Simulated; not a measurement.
# Tc(0001) / 3 layers Re(0001) / Tc(0001): conductance against the span of the transmission's k-mesh, part 2 of 2

Wanted: the least effort in the span of the transmission's k-mesh that serves for the transmission of Tc(0001) / 3 layers Re(0001) / Tc(0001).

unnamed code; plane-wave DFT, PBE, PAW files; ballistic transport by layer matching (Landauer), zero bias.

So far, lead conductance per cell (G₀): step 4 (rung 3) 1.46; step 5 (rung 4) 1.50. Also transmission per spin nearest the Fermi level: step 4 1.21; step 5 1.28.

**6. Rung 5**

This rung of a ladder sets the span of the transmission's k-mesh to 100 Å.

input.yaml

```yaml
crystal:
  lattice:
    - [2.74, 0.0, 0.0]
    - [-1.37, 2.3729096064, 0.0]
    - [0.0, 0.0, 26.5802151788]
  atoms:
    - { symbol: Tc, position: [0.3333333333, 0.6666666667, 0.0413653536] }
    - { symbol: Tc, position: [0.6666666667, 0.3333333333, 0.1240960608] }
    - { symbol: Tc, position: [0.3333333333, 0.6666666667, 0.2068267681] }
    - { symbol: Tc, position: [0.6666666667, 0.3333333333, 0.2895574753] }
    - { symbol: Re, position: [0.3333333333, 0.6666666667, 0.3734934347] }
    - { symbol: Re, position: [0.6666666667, 0.3333333333, 0.4586346464] }
    - { symbol: Re, position: [0.3333333333, 0.6666666667, 0.543775858] }
    - { symbol: Tc, position: [0.6666666667, 0.3333333333, 0.6277118175] }
    - { symbol: Tc, position: [0.3333333333, 0.6666666667, 0.7104425247] }
    - { symbol: Tc, position: [0.6666666667, 0.3333333333, 0.7931732319] }
    - { symbol: Tc, position: [0.3333333333, 0.6666666667, 0.8759039392] }
    - { symbol: Tc, position: [0.6666666667, 0.3333333333, 0.9586346464] }
kpoints:
  mp_grid: { grid: [13, 13, 1] }
hamiltonian:
  xc: pbe
scf:
  occupations: { method: fermi_dirac, width: 0.1 }
output:
  transmission:
    leads: [[0, 2]]
    kmesh: [44, 44]
    e_range: [-0.27, 0.27]
    de: 0.036
```

The run is started by

```bash
dft run input.yaml --threads 4 --pin off --max-ram 8192MiB --backend cpu --events-out ev --progress --plain --runs-dir out
```

Numbers of over 12 decimals in the logs are rounded to 6 here.

What it wrote:

```text
[...]
Crystal: 12 atoms, lattice volume = 172.819 Å³
Basis set: ecut = 500 eV, 4261 PW (Γ)
Bands: 108, of which v1, the nominal top of the filled ones, is band 90 counted from 1 (89 counted from 0)
Symmetry: 12 space group operations
[...]
k-points: 21 of 169 (time reversal used)
[...]
--- Transmission ---
  basis      : 61 plane waves across, 48 finite elements along
  points     : 184, standing for a mesh of 44 x 44
[...]
filled         : 7.8 meV under the level at which it is neutral
    channels       : 1.438017e0 a spin
[...]
slowest decay  : 0.0194 /Å at (0.1364, 0.1136)
  junction   : crystal 0 to crystal 0, -0.00 to 22.18 Å
    transmission   : 1.252707e0 a spin
[...]
resistance     : 9.5748e-5 Ω µm² beyond half of each lead's own
[key lines of the parts left out:]
SCF converged after 8 iterations
Free energy (F): -81186.752490 eV
Fermi energy:    22.788918 eV
```

The job ended after 3.6 min (4 threads of Arm Neoverse V1, shared host; peak memory 0.97 GiB; 11 min of CPU time).

This step gave:

| Property | Result |
| --- | --- |
| ballistic conductance of the lead | 1.75e15 S/m² |
| estimated errors of the lead's conductance | 0, 2.6, 0 % (band edges, k-mesh, distance from neutral) |
| lead conductance per cell | 1.468 G₀ |
| conductance of the junction | 1.50e15 S/m² |
| junction conductance per cell | 1.258 G₀ |
| estimated errors of the junction's conductance | 0.1, 1, 1.6, 1.4, 0 % (energy step, band edges, k-mesh, leads' steps, distance from neutral) |
| area resistance that the stack adds (contact term taken off, spin by spin) | 0.09575 fΩ m² |

Per spin. Transmission, zone mean against energy, zero at the Fermi level:

```csv
energy (eV),"transmission, zone mean"
-0.270,1.28
-0.234,1.27
-0.198,1.27
-0.162,1.28
-0.126,1.27
-0.090,1.27
-0.054,1.27
-0.018,1.25
0.018,1.25
0.054,1.26
0.090,1.26
0.126,1.26
0.162,1.26
0.198,1.25
0.234,1.25
0.270,1.23
```

The conductance of the junction is 1.5e15 S/m², 1.4 % under the 1.5e15 S/m² of the last finished run, within the error estimates, leads' steps apart, of 4.2 and 1.6 %.

**7. Rung 6**

This rung of a ladder sets the span of the transmission's k-mesh to 150 Å.

input.yaml, as its differences from that of step 6:

```diff
@@ -27,3 +27,3 @@
     leads: [[0, 2]]
-    kmesh: [44, 44]
+    kmesh: [64, 64]
     e_range: [-0.27, 0.27]
```

What it wrote:

```text
[...]
Crystal: 12 atoms, lattice volume = 172.819 Å³
Basis set: ecut = 500 eV, 4261 PW (Γ)
Bands: 108, of which v1, the nominal top of the filled ones, is band 90 counted from 1 (89 counted from 0)
Symmetry: 12 space group operations
[...]
k-points: 21 of 169 (time reversal used)
[...]
--- Transmission ---
  basis      : 61 plane waves across, 48 finite elements along
  points     : 374, standing for a mesh of 64 x 64
[...]
filled         : 7.0 meV under the level at which it is neutral
    channels       : 1.466309e0 a spin
[...]
slowest decay  : 0.0182 /Å at (0.1250, 0.1250)
  junction   : crystal 0 to crystal 0, -0.00 to 22.18 Å
    transmission   : 1.263766e0 a spin
[...]
resistance     : 9.7968e-5 Ω µm² beyond half of each lead's own
[key lines of the parts left out:]
SCF converged after 8 iterations
Free energy (F): -81186.752490 eV
Fermi energy:    22.788918 eV
```

Wall time 6.8 min (4 threads); peak memory 0.97 GiB.

Numbers from this step:

```yaml
ballistic_conductance_of_the_lead: 1.76e15 S/m²
estimated_errors_of_the_lead_s_conductance: 0, 1.3, 0.1 % (band edges, k-mesh, distance from neutral)
lead_conductance_per_cell: 1.480 G₀
junction_conductance_per_cell: 1.262 G₀
estimated_errors_of_the_junction_s_conductance: 0, 0.2, 0.8, 20.2, 0 % (energy step, band edges, k-mesh, leads' steps, distance from neutral)
area_resistance_that_the_stack_adds_contact_term_taken_off_spin_by_spin: 0.09797 fΩ m²
```

The conductance of the junction is 1.5e15 S/m², 0.33 % over the 1.5e15 S/m² of the last finished run, within the error estimates, leads' steps apart, of 1.6 and 0.8 %. The estimate from the leads' steps, 20 %, is larger still.

**8. The ladder**

Times are for 4 threads of Arm Neoverse V1, shared host. The runs compared:

```csv
no.,rung (Å),conductance of the junction (S/m²),"area resistance that the stack adds (contact term taken off, spin by spin) (fΩ m²)",time,memory (GiB)
1,35,1.47e15,0.1072,50 s,0.97
2,60,1.52e15,0.1001,92 s,0.96
3,100,1.50e15,0.09575,3.6 min,0.97
4,150,1.50e15,0.09797,6.8 min,0.97
```

The runs together. The transmission, zone mean by energy, zero at the Fermi level:

```csv
energy (eV),35,60,100,150
-0.270,1.34,1.26,1.28,1.28
-0.234,1.31,1.26,1.27,1.27
-0.198,1.33,1.27,1.27,1.27
-0.162,1.34,1.27,1.28,1.29
-0.126,1.30,1.26,1.27,1.27
-0.090,1.26,1.27,1.27,1.27
-0.054,1.25,1.26,1.27,1.25
-0.018,1.21,1.28,1.25,1.26
0.018,1.22,1.29,1.25,1.26
0.054,1.27,1.27,1.26,1.27
0.090,1.24,1.24,1.26,1.26
0.126,1.27,1.25,1.26,1.25
0.162,1.27,1.25,1.26,1.25
0.198,1.28,1.24,1.25,1.25
0.234,1.26,1.24,1.25,1.24
0.270,1.25,1.25,1.23,1.23
```

**9. Summary of results**

| Item | Value |
| --- | --- |
| conductance, span of the transmission's k-mesh 35 | 1.468×10¹⁵ S/m² |
| conductance, span of the transmission's k-mesh 60 | 1.52×10¹⁵ S/m² |
| conductance, span of the transmission's k-mesh 100 | 1.499×10¹⁵ S/m² |
| conductance, span of the transmission's k-mesh 150 | 1.504×10¹⁵ S/m² |

In words: Over the ladder the conductance spans 4.1 %. Distance from the last rung (150, 6.8 min): 10: 2.9 % in 27 s; 20: 0.047 % in 32 s; 35: 2.4 % in 50 s; 60: 1.1 % in 92 s; 100: 0.33 % in 3.6 min. From 60 on, every rung lies within 2 % of the last, at 22 % of its time. The area resistance, a difference of two terms and so more sensitive, spans 0.0957 to 0.107 fΩ m² over the rungs at advised settings. The last rung is a reference, not a proven limit, and errors from the settings that all rungs share don't show in this ladder. Spin-orbit coupling is left out, which matters for Re. Among the rungs at advised settings, the program's error estimates for the conductances, leads' steps apart, run from 0.8 to 12 %. Among the rungs at advised settings, the program's estimate of the error from the leads' steps alone runs to 20 %, although the steps are small; only longer leads would test it. Re(0001) is compressed by 0.75 % in plane to fit Tc(0001), at its own atomic volume.

[Logs are printed without paths, hosts, clocks, repeated set-up lines and the standing remarks that a program may print on its own settings, such as how far it seeks lower states.]

[Hosts, paths, dates, database ids (printed as entryN), source tags and the programs' standing remarks are cut or masked in the printed files.]
